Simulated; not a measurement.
## How much does Sb in Ag(111), 2x2 scatter?

How strong a scatterer is Sb in Ag(111), 2x2, and does relaxation matter?

Program: an electronic-structure code. Level of theory: plane-wave DFT, PBE, PAW files; ballistic transport by layer matching (Landauer), zero bias; PAW set soft_1, in the first sound run; inputs show where later runs differ. Results are calculated unless marked as measured.

### Step 1. Set-up

The cell holds 44 atoms: 43 Ag and 1 Sb. Cell: a = 5.779 Å, b = 5.779 Å, c = 26.004 Å, α = 86.8°, β = 93.2°, γ = 120.0°. It derives from Ag. Regions: lead, 24 atoms (24 Ag); scattering region, 20 atoms (19 Ag and 1 Sb). The structure is stacked along c, and the current runs across the ab planes.

### Step 2. Transmission at ideal sites

The defect sits in one plane of the supercell, all atoms on ideal sites; the layers about the cell's end are the lead. The mesh across the current, 10×10, is finer than the density's, because channels open and close sharply across the zone. Energies from -0.1 to 0.1 eV in steps of 0.05 eV are too few for the program's thermal sum, so it prints no conductance; for a metal the transmission near the Fermi level serves, at a fraction of the cost.

input.yaml reads:

```yaml
crystal:
  lattice:
    - [5.7787594586, 0.0, 0.0]
    - [-2.8893797293, 5.0045524935, 0.0]
    - [-1.4446898646, 0.8340920822, 25.9508553696]
  atoms:
    - { symbol: Ag, position: [0.0075757576, 0.9924242424, 0.0454545455] }
    - { symbol: Ag, position: [0.0075757576, 0.4924242424, 0.0454545455] }
    - { symbol: Ag, position: [0.5075757576, 0.9924242424, 0.0454545455] }
    - { symbol: Ag, position: [0.5075757576, 0.4924242424, 0.0454545455] }
    - { symbol: Ag, position: [0.1893939394, 0.3106060606, 0.1363636364] }
    - { symbol: Ag, position: [0.1893939394, 0.8106060606, 0.1363636364] }
    - { symbol: Ag, position: [0.6893939394, 0.3106060606, 0.1363636364] }
    - { symbol: Ag, position: [0.6893939394, 0.8106060606, 0.1363636364] }
    - { symbol: Ag, position: [0.3712121212, 0.1287878788, 0.2272727273] }
    - { symbol: Ag, position: [0.3712121212, 0.6287878788, 0.2272727273] }
    - { symbol: Ag, position: [0.8712121212, 0.1287878788, 0.2272727273] }
    - { symbol: Ag, position: [0.8712121212, 0.6287878788, 0.2272727273] }
    - { symbol: Ag, position: [0.053030303, 0.946969697, 0.3181818182] }
    - { symbol: Ag, position: [0.053030303, 0.446969697, 0.3181818182] }
    - { symbol: Ag, position: [0.553030303, 0.946969697, 0.3181818182] }
    - { symbol: Ag, position: [0.553030303, 0.446969697, 0.3181818182] }
    - { symbol: Ag, position: [0.2348484848, 0.2651515152, 0.4090909091] }
    - { symbol: Ag, position: [0.2348484848, 0.7651515152, 0.4090909091] }
    - { symbol: Ag, position: [0.7348484848, 0.2651515152, 0.4090909091] }
    - { symbol: Ag, position: [0.7348484848, 0.7651515152, 0.4090909091] }
    - { symbol: Sb, position: [0.4166666667, 0.0833333333, 0.5] }
    - { symbol: Ag, position: [0.4166666667, 0.5833333333, 0.5] }
    - { symbol: Ag, position: [0.9166666667, 0.0833333333, 0.5] }
    - { symbol: Ag, position: [0.9166666667, 0.5833333333, 0.5] }
    - { symbol: Ag, position: [0.0984848485, 0.9015151515, 0.5909090909] }
    - { symbol: Ag, position: [0.0984848485, 0.4015151515, 0.5909090909] }
    - { symbol: Ag, position: [0.5984848485, 0.9015151515, 0.5909090909] }
    - { symbol: Ag, position: [0.5984848485, 0.4015151515, 0.5909090909] }
    - { symbol: Ag, position: [0.2803030303, 0.2196969697, 0.6818181818] }
    - { symbol: Ag, position: [0.2803030303, 0.7196969697, 0.6818181818] }
    - { symbol: Ag, position: [0.7803030303, 0.2196969697, 0.6818181818] }
    - { symbol: Ag, position: [0.7803030303, 0.7196969697, 0.6818181818] }
    - { symbol: Ag, position: [0.4621212121, 0.0378787879, 0.7727272727] }
    - { symbol: Ag, position: [0.4621212121, 0.5378787879, 0.7727272727] }
    - { symbol: Ag, position: [0.9621212121, 0.0378787879, 0.7727272727] }
    - { symbol: Ag, position: [0.9621212121, 0.5378787879, 0.7727272727] }
    - { symbol: Ag, position: [0.1439393939, 0.8560606061, 0.8636363636] }
    - { symbol: Ag, position: [0.1439393939, 0.3560606061, 0.8636363636] }
    - { symbol: Ag, position: [0.6439393939, 0.8560606061, 0.8636363636] }
    - { symbol: Ag, position: [0.6439393939, 0.3560606061, 0.8636363636] }
    - { symbol: Ag, position: [0.3257575758, 0.1742424242, 0.9545454545] }
    - { symbol: Ag, position: [0.3257575758, 0.6742424242, 0.9545454545] }
    - { symbol: Ag, position: [0.8257575758, 0.1742424242, 0.9545454545] }
    - { symbol: Ag, position: [0.8257575758, 0.6742424242, 0.9545454545] }
kpoints:
  mp_grid: { grid: [4, 4, 1] }
hamiltonian:
  xc: pbe
  pseudopotentials: { kind: paw, paw: { folder: soft_1 } }
scf:
  occupations: { method: fermi_dirac, width: 0.1 }
output:
  transmission: { leads: [[0, 4]], kmesh: [10, 10], e_range: [-0.1, 0.1], de: 0.05 }
  write_potential: true
  write_density: true
  volumetric_format: npy
  elf: true
```

Started as:

```bash
$ dft run input.yaml --threads 4 --pin off --max-ram 15360MiB --backend cpu --events-out ev --progress --plain --runs-dir out
```

Numbers of over 12 decimals in the logs are rounded to 6 here.

The program printed:

```text
Engine: dft, aarch64-unknown-linux-gnu
Pseudopotentials: kind: paw
Pseudopotential: Ag, paw, valence charge 19, recommended cutoff 420 eV (normal), soft_1/Ag.paw
Pseudopotential: Sb, paw, valence charge 15, recommended cutoff 420 eV (normal), soft_1/Sb.paw
Functional definition: PBE
  parameter kappa = 0.804
  parameter beta = 0.066725
  exchange = pbe_x(kappa = kappa, mu = beta*pi^2/3)
  correlation = pbe_c(beta = beta)
Crystal: 44 atoms, lattice volume = 750.501 Å³
Basis set: ecut = 420 eV, 14721 PW (Γ)
Bands: 500, of which v1, the nominal top of the filled ones, is band 416 counted from 1 (415 counted from 0)
Symmetry: 4 space group operations
Space group: C2/m (ITA 12), of the structure as read, at distance tolerance 9.1e-5 Å
k-points: 7 of 16
Non-local potential: Ag, projectors of the file, l = 0: 3, l = 1: 2, l = 2: 2, l = 3: 1
Non-local potential: Sb, projectors of the file, l = 0: 2, l = 1: 2, l = 2: 2, l = 3: 1
PAW form: soft (Blöchl's): semilocal exchange-correlation on the pseudo side does not see the compensation charge
PAW one-centre angular grid: Ag, 590 points (default); XC on 64 Gauss nodes
PAW one-centre angular grid: Sb, 590 points (default); XC on 64 Gauss nodes
Initial density: superposition of atomic densities (chi_scale 0.1, normalization cell, long waves kept (reshape's long-wave potential 0.49 eV rms))
Initial wavefunctions: pseudopotential atomic-orbital guess
Functional: x = pbe(κ = 0.804, μ = 0.219515), c = pbe(β = 0.066725)
SCF iter   1: F=—  HF=-332892.647778 eV  |F-HF|=—  |Δ(HF+E_count)|=         —  Δρ=7.14e-2  dr2=1.61e2  ethr=3.10e-3  ⟨swp⟩=4.4  Hψ=10474  notcnv=0  defer=152
preconditioner: auto → Kerker (q_TF=auto, 2.776 Å⁻¹)  [metal: Δε(μ)=0.153 eV  Ē_g=10.794 eV  σ=0.100 eV  W_gap=0.36  n_scr=292 (ndim 8)  ℏωp=29.9 eV  f_vac=0.000  D(μ)=11.67/eV (n_scr^D=66)]
SCF iter   2: F=—  HF=-332882.477109 eV  |F-HF|=—  |Δ(HF+E_count)|=    1.02e1  Δρ=2.58e-2  dr2=7.45e1  ethr=3.10e-3  ⟨swp⟩=2.0  Hψ=5386  notcnv=0  defer=441
SCF iter   3: F=—  HF=-332880.314415 eV  |F-HF|=—  |Δ(HF+E_count)|=    2.16e0  Δρ=9.19e-3  dr2=3.34e1  ethr=3.10e-3  ⟨swp⟩=1.0  Hψ=4025  notcnv=0  defer=442
SCF iter   4: F=—  HF=-332879.763873 eV  |F-HF|=—  |Δ(HF+E_count)|=   5.51e-1  Δρ=6.47e-3  dr2=2.64e0  ethr=3.10e-3  ⟨swp⟩=2.3  Hψ=3702  notcnv=0  defer=442
SCF iter   5: F=—  HF=-332879.624954 eV  |F-HF|=—  |Δ(HF+E_count)|=   1.39e-1  Δρ=2.41e-3  dr2=5.40e-1  ethr=3.18e-4  ⟨swp⟩=1.7  Hψ=3908  notcnv=0  defer=437
SCF iter   6: F=—  HF=-332879.612240 eV  |F-HF|=—  |Δ(HF+E_count)|=   1.27e-2  Δρ=1.25e-3  dr2=1.10e-2  ethr=6.49e-5  ⟨swp⟩=1.0  Hψ=3063  notcnv=0  defer=437
SCF iter   7: F=—  HF=-332879.612028 eV  |F-HF|=—  |Δ(HF+E_count)|=   2.11e-4  Δρ=2.01e-4  dr2=5.72e-3  ethr=1.32e-6  ⟨swp⟩=2.1  Hψ=4899  notcnv=0  defer=437
SCF iter   8: F=—  HF=-332879.611870 eV  |F-HF|=—  |Δ(HF+E_count)|=   1.58e-4  Δρ=8.42e-5  dr2=4.38e-4  ethr=6.87e-7  ⟨swp⟩=2.0  Hψ=4728  notcnv=0  defer=437
SCF iter   9: F=—  HF=-332879.611857 eV  |F-HF|=—  |Δ(HF+E_count)|=   1.29e-5  Δρ=3.03e-5  dr2=7.57e-5  ethr=5.26e-8  ⟨swp⟩=2.0  Hψ=4747  notcnv=0  defer=437
SCF iter  10: F=—  HF=-332879.612578 eV  |F-HF|=—  |Δ(HF+E_count)|=   7.20e-4  Δρ=1.61e-5  dr2=6.26e-6  ethr=9.09e-9  ⟨swp⟩=1.4  Hψ=3452  notcnv=0  defer=437
SCF iter  11: F=—  HF=-332879.612577 eV  |F-HF|=—  |Δ(HF+E_count)|=   7.35e-7  Δρ=5.75e-6  dr2=8.89e-7  ethr=7.52e-10  ⟨swp⟩=2.0  Hψ=5623  notcnv=0  defer=437
SCF iter  12: F=—  HF=-332879.612577 eV  |F-HF|=—  |Δ(HF+E_count)|=   8.81e-8  Δρ=2.27e-6  dr2=1.93e-7  ethr=1.07e-10  ⟨swp⟩=2.4  Hψ=5145  notcnv=0  defer=437
SCF iter  13: F=-332879.612577 eV  HF=-332879.612577 eV  |F-HF|=4.83e-9  |Δ(HF+E_count)|=   1.58e-8  Δρ=5.01e-7  dr2=6.62e-9  ethr=1.20e-11  ⟨swp⟩=10.1  Hψ=13686  notcnv=0
SCF 1 converged in 13 iterations: F = -332879.612577 eV  dr2 = 6.62e-9
  greatest PAW one-centre occupation: 1.001 electrons in one spin orbital (limit 2), on the Ag atom at site 26 (counted from 0), in its partial waves of l = 0
transmission: 104 of 1023 steps passed
transmission: 212 of 1023 steps passed
[...]
transmission: 1023 of 1023 steps passed
SCF converged after 13 iterations
Free energy (F): -332879.612577 eV
Harris-Foulkes:  -332879.612577 eV  (|F-HF|=4.83e-9)
Internal energy: -332879.122965 eV  (E = F + TS)
E sigma→0 (E₀):  -332879.367771 eV
Entropy (-TS):   -0.489611 eV (-11.128 meV/atom)
Fermi energy:    17.371698 eV
--- Per-component energies (eV) ---
  E_band       = -10168.703172
  E_kinetic    = 20287.958488
  E_local      = -90973.587081  (includes V_loc(G=0)·N_el)
  E_nonlocal   = 1752.589891
  E_hartree    = 44691.361227
  E_xc         = -6948.874272
  E_vxc        = -8762.659180  (∫ρ·V_xc dr)
  E_paw        = -174622.545311  (= ΣΔE_a)
  E_vpaw       = -21855.749147  (= ΣTr[D̂ρ^β])
  E_aug_tail   = 0.016276  (compensation charges beyond the density's cutoff)
  E_ewald      = -127066.042183
  E_smearing   = -0.489611  (= −TS)
  E_closure    = -0.000000  (closes the sum)
  Σ components = -332879.612577   (vs F -332879.612577, Δ=0.00e0)
--- Band table (eV; the first three rows and the last of 7) ---
  k-point 0: bands = [... 412 lower, 17.4733, 17.6639, 17.6799, 17.7551, 17.8475, 17.8792, 18.0389, 18.1095, ... 80 higher]
  k-point 1: bands = [... 412 lower, 17.0181, 17.1043, 17.1386, 17.2288, 17.3744, 17.4237, 17.5278, 17.6710, ... 80 higher]
  k-point 2: bands = [... 412 lower, 17.0033, 17.0151, 17.0209, 17.0878, 17.2124, 17.2268, 17.5596, 17.6055, ... 80 higher]
  k-point 6: bands = [... 412 lower, 16.9208, 16.9434, 17.2572, 17.3033, 17.3035, 17.4167, 17.4581, 17.5397, ... 80 higher]
--- Transmission ---
  basis      : 253 plane waves across, 33 finite elements along
  points     : 31, standing for a mesh of 10 x 10
  energies   : 5 from -0.100000 to 0.100000 eV about the Fermi level, 0.050000 eV apart; the leads are filled to 0.000000 eV, and channels, transmission and decay are at 0.000000 eV
  crystal 0  : Ag4, at the sites [0, 4], period 2.3592 Å, over 23.59 Å; its Hamiltonian steps by up to 9.0 meV
    offset         : up to 0.0000 Å between an atom of the period and one for which it stands
    channels       : 3.210000e0 a spin
    conductance    : none, the energies end too early or step too widely for 300 K: set another output.transmission.e_range or a lower de, or, where they end at an eighth of basis.ecutwfc, a higher one
  junction   : crystal 0 to crystal 0, 0.70 to 24.29 Å
    transmission   : 2.580049e0 a spin
    conductance    : none, the energies end too early or step too widely for 300 K: set another output.transmission.e_range or a lower de, or, where they end at an eighth of basis.ecutwfc, a higher one
```

It took 5.4 min on 4 threads of Arm Neoverse V2, shared host; peak memory 6.4 GiB; 20 min of CPU time.

The column dr2 measures how far the density is from self-consistency, as an energy; F and HF (Harris–Foulkes) agree once it is small.

This step gave:

* free energy: -332879.6126 eV
* energy at zero smearing: -332879.3678 eV
* Fermi energy: 17.37 eV
* cell area: 28.92 Å²
* transmission per spin nearest the Fermi level: 2.580
* open channels per spin nearest the Fermi level: 3.21
* step of the lead's potential: 9 meV

Per spin. Transmission, zone mean against energy, zero at the Fermi level:

| energy (eV) | transmission, zone mean |
| --- | --- |
| -0.1000 | 2.57 |
| -0.0500 | 2.58 |
| 0.0000 | 2.58 |
| 0.0500 | 2.57 |
| 0.1000 | 2.58 |

Per spin. The open channels, zone mean, lead stays at 3.21 for energy from -0.1 to 0.1 eV.

Transmission over k1 and k2. At 0.0000 eV from the Fermi level.

Ten even steps from '0' (0.89) to '9' (3.67):
```
6967696575
5684486577
5744444755
6644224466
9984202489
6664422446
5557444447
5775684486
6575696769
9655696556
```
Columns: k1 (b1) from -0.5 to 0.4; rows upwards: k2 (b2) from -0.5 to 0.4.

Open channels over k1 and k2. At 0.0000 eV from the Fermi level.

Ten even steps from '0' (3.00) to '9' (4.00):
```
0900090000
0090090000
0009090000
0000000000
9999000999
0000000000
0000090900
0000090090
0000090009
9000090000
```
Columns: k1 (b1) from -0.5 to 0.4; rows upwards: k2 (b2) from -0.5 to 0.4.

ELF in the ca plane at fractional y = 0.083, with atoms of Sb and Ag within 0.2 Å of it. It is the smooth field of the valence electrons, not physical close to the nuclei.

Ten even steps from '0' (0.05) to '9' (0.71), each cell a mean:
```
11124565311222111111222479963222211111122225
12125896422211111112222479963222111111222123
12135886422211111111221356642112211112332112
11124664211232211122211223321123321123554211
11112332112454311233321223332123332124554211
21111111112555321233322455554222321113432112
21111222112444211122224543345322211111221124
11113443211222211111235420035532111111112125
12125776321211111111235410025532111111112124
12135897422211111111235420035421111112222112
12125776311222111112224543455322221123443211
11123443212343211223222455553223332124554211
11111221112455321233321233322123322123543212
21111111112455311223211123321122221112322113
11112232212343211112111256642121111111112225
```
Columns run along c (16.0 Å, from fractional 0.15 to 0.76 of the cell), rows up along a (5.8 Å). Atoms in or near the plane, at fractional coordinates: Sb at (0.50, 0.42), Ag at (0.50, 0.92).

Electrostatic potential energy in the ca plane at fractional y = 0.083, with atoms of Sb and Ag within 0.2 Å of it. With pseudopotentials it is smooth inside the atoms' cores, unlike the true potential.

Ten even steps from '0' (-12 eV) to '9' (20 eV), each cell a mean:
```
99984001589888999999998304305899999999999971
99961230389999999999998204305999999999888984
99960230389999999999998510027998889997446898
99973002699766899977789864579986568984113799
99997557997312589854689988889975468973113899
89999999996201489754689876678886578986346897
89999888997323699877788620026888889999889983
99996324798767899998997200004899999999999971
99972110489999999999997100003899999999999972
99960240389999999999997200004899899998667986
99961010489888999988888510037887679985225899
99985224898534799865689876689975468973003799
89999888997201489754589988889975468984125898
89999999996211589865789875578987789998668985
89998657898545799988899610027999999999999971
```
Columns run along c (16.0 Å, from fractional 0.15 to 0.76 of the cell; values clipped at the 3rd and 97th percentile), rows up along a (5.8 Å). Atoms in or near the plane, at fractional coordinates: Sb at (0.50, 0.42), Ag at (0.50, 0.92).

Valence density in the ca plane at fractional y = 0.083, with atoms of Sb and Ag within 0.2 Å of it. It is the smooth field of the valence electrons, not physical close to the nuclei.

Ten steps, logarithmic in the rise over the least value, from '0' (0 e/Å³) to '9' (16 e/Å³), each cell a mean:
```
10014676311111000000001489973100000000000025
00136998510000000000001589973100000001111114
00136997410011000011101367752011110012443111
10024775311232100122210133321012321124664200
10012332112455311233310011110123431124664201
11000111012566311233310112211112321013442112
11001121112455310122211235531111110001111124
10013554211232100011111368852100000000000025
00025887410110000000011479963100000000110025
00136998510000000000011368852111110001232112
00126887410121100011111235431112221013553101
10013554211344210123211112210123331124664200
10001111012565311234310011110123321113553111
11000111012565311133210123321012211012321113
10001332111343200111101357752101100000110025
```
Columns run along c (16.0 Å, from fractional 0.15 to 0.76 of the cell), rows up along a (5.8 Å). Atoms in or near the plane, at fractional coordinates: Sb at (0.50, 0.42), Ag at (0.50, 0.92).

Over the solved energies the transmission per spin lies between 2.57 and 2.58, out of 3.21 channels of the lead on average (up to 3.21).

### Step 3. Resistance at ideal sites

This step: plane-wave DFT, PBE, PAW files; ballistic transport by layer matching (Landauer), zero bias; area resistance of the defect plane and resistivity an atomic per cent; PAW set soft_1.

This step gave:

```yaml
area_resistance: 0.2857 fΩ m²
t_over_the_leads_mean_channel_count: 0.8028
resistivity_per_at_scaled_from_this_dense_plane_with_the_factor_3_over_4_for_isotropic_scattering: 3.633 µΩ cm
```

Averaged over the energies near the Fermi level, 80.3 % of the channels pass, which makes 0.286 fΩ m².

By hand, with T and the leads' channels N averaged over the energies near the Fermi level: RA = A (h/2e²)(1/T − 1/N) = 28.92×10⁻²⁰ m² × 12 906 Ω × (1/2.577 − 1/3.210) = 0.286 fΩ m². Per atomic per cent: RA × A / V_atom × 0.01 × 3/4 = 3.63 µΩ cm, with the host's V_atom = 17.06 Å³.

### Step 4. The same junction, with changed settings

The run is repeated with changed settings as a check of sensitivity.

This step: plane-wave DFT, PBE, PAW files; ballistic transport by layer matching (Landauer), zero bias; changed: hamiltonian.pseudopotentials = {"kind": "nc"}, total_charge = 1, scf.mixing.preconditioner = "kerker".

input.yaml: that of step 2 with these lines changed.

```diff
@@ -54,5 +54,6 @@
   xc: pbe
-  pseudopotentials: { kind: paw, paw: { folder: soft_1 } }
+  pseudopotentials: { kind: nc }
 scf:
   occupations: { method: fermi_dirac, width: 0.1 }
+  mixing: { preconditioner: kerker }
 output:
@@ -62,2 +63,2 @@
   volumetric_format: npy
-  elf: true
+total_charge: 1
```

The program printed:

```text
[...]
Crystal: 44 atoms, lattice volume = 750.501 Å³
Basis set: ecut = 1088.45545 eV, 61215 PW (Γ)
Bands: 499, of which v1, the nominal top of the filled ones, is band 416 counted from 1 (415 counted from 0)
[... 1 set-up line as in the run before ...]
[...]
k-points: 7 of 16
[...]
SCF iter   1: F=—  HF=-183852.514052 eV  |F-HF|=—  |Δ(HF+E_count)|=         —  Δρ=6.37e-2  dr2=1.62e2  ethr=3.10e-3  ⟨swp⟩=8.0  Hψ=15976  notcnv=0  defer=184
[...]
SCF iter  13: F=-183841.653344 eV  HF=-183841.653344 eV  |F-HF|=6.59e-8  |Δ(HF+E_count)|=   3.25e-8  Δρ=2.91e-6  dr2=7.13e-8  ethr=1.20e-11  ⟨swp⟩=20.4  Hψ=28327  notcnv=0
SCF 1 converged in 13 iterations: F = -183841.653344 eV  dr2 = 7.13e-8
transmission: 199 of 1953 steps passed
transmission: 392 of 1953 steps passed
[...]
transmission: 1953 of 1953 steps passed
SCF converged after 13 iterations
Free energy (F): -183841.653344 eV
[...]
Internal energy: -183841.150415 eV  (E = F + TS)
E sigma→0 (E₀):  -183841.401879 eV
Entropy (-TS):   -0.502929 eV (-11.430 meV/atom)
Fermi energy:    17.533245 eV
[...]
--- Band table (eV; the first three rows and the last of 7) ---
  k-point 0: bands = [... 412 lower, 17.7055, 17.8947, 17.9110, 17.9866, 18.0774, 18.1099, 18.2690, 18.3400, ... 79 higher]
  k-point 1: bands = [... 412 lower, 17.2467, 17.3331, 17.3676, 17.4566, 17.6020, 17.6523, 17.7584, 17.9004, ... 79 higher]
  k-point 2: bands = [... 412 lower, 17.2303, 17.2422, 17.2492, 17.3144, 17.4395, 17.4544, 17.7878, 17.8343, ... 79 higher]
  k-point 6: bands = [... 412 lower, 17.1470, 17.1705, 17.4845, 17.5300, 17.5301, 17.6460, 17.6859, 17.7676, ... 79 higher]
--- Transmission ---
  basis      : 661 plane waves across, 63 finite elements along
  points     : 31, standing for a mesh of 10 x 10
[...]
channels       : 3.210000e0 a spin
[...]
junction   : crystal 0 to crystal 0, 0.00 to 23.59 Å
    transmission   : 2.575394e0 a spin
[...]
```

Elapsed: 76 min, on 4 threads; peak memory 8.7 GiB; 4.8 h of CPU time.

This run has no spin polarisation although its electron count is odd.

This step gave:

```yaml
free_energy: -183841.6533 eV
energy_at_zero_smearing: -183841.4019 eV
fermi_energy: 17.53 eV
transmission_per_spin_nearest_the_fermi_level: 2.575
step_of_the_lead_s_potential: 6.4 meV
```

Per spin. Transmission, zone mean against energy, zero at the Fermi level:

| energy (eV) | transmission, zone mean |
| --- | --- |
| -0.1000 | 2.55 |
| -0.0500 | 2.56 |
| 0.0000 | 2.58 |
| 0.0500 | 2.58 |
| 0.1000 | 2.57 |

With the changed settings the transmission per spin nearest the Fermi level moves by -0.18 % from the earlier run's 2.58.

### Step 5. Summary of results

```
share of channels that pass, rigid                              : 0.803
area resistance, rigid                                          : 0.286 fΩ m²
resistivity per at.% from the area resistance, times 3/4, rigid : 3.63 µΩ cm
```

In words: The plane of defects adds 0.29 fΩ m². Scaled to one atomic per cent that is 4.8 µΩ cm as it stands and 3.6 with the factor 3/4 for isotropic scattering on a spherical Fermi surface; with the reflection in place of the resistance taken as linear in the density it would be 2.9. These are rough estimates of the dilute value, not bounds. One Sb in each 2x2 cell reflects 20 % of the lead's channels. The defects form a dense periodic sheet that scatters coherently, unlike a dilute random alloy. T and N are means over the solved energies nearest the Fermi level.

[Logs are printed without paths, hosts, clocks, repeated set-up lines and the standing remarks that a program may print on its own settings, such as how far it seeks lower states.]

[Hosts, paths, dates, database ids (printed as entryN), source tags and the programs' standing remarks are cut or masked in the printed files.]
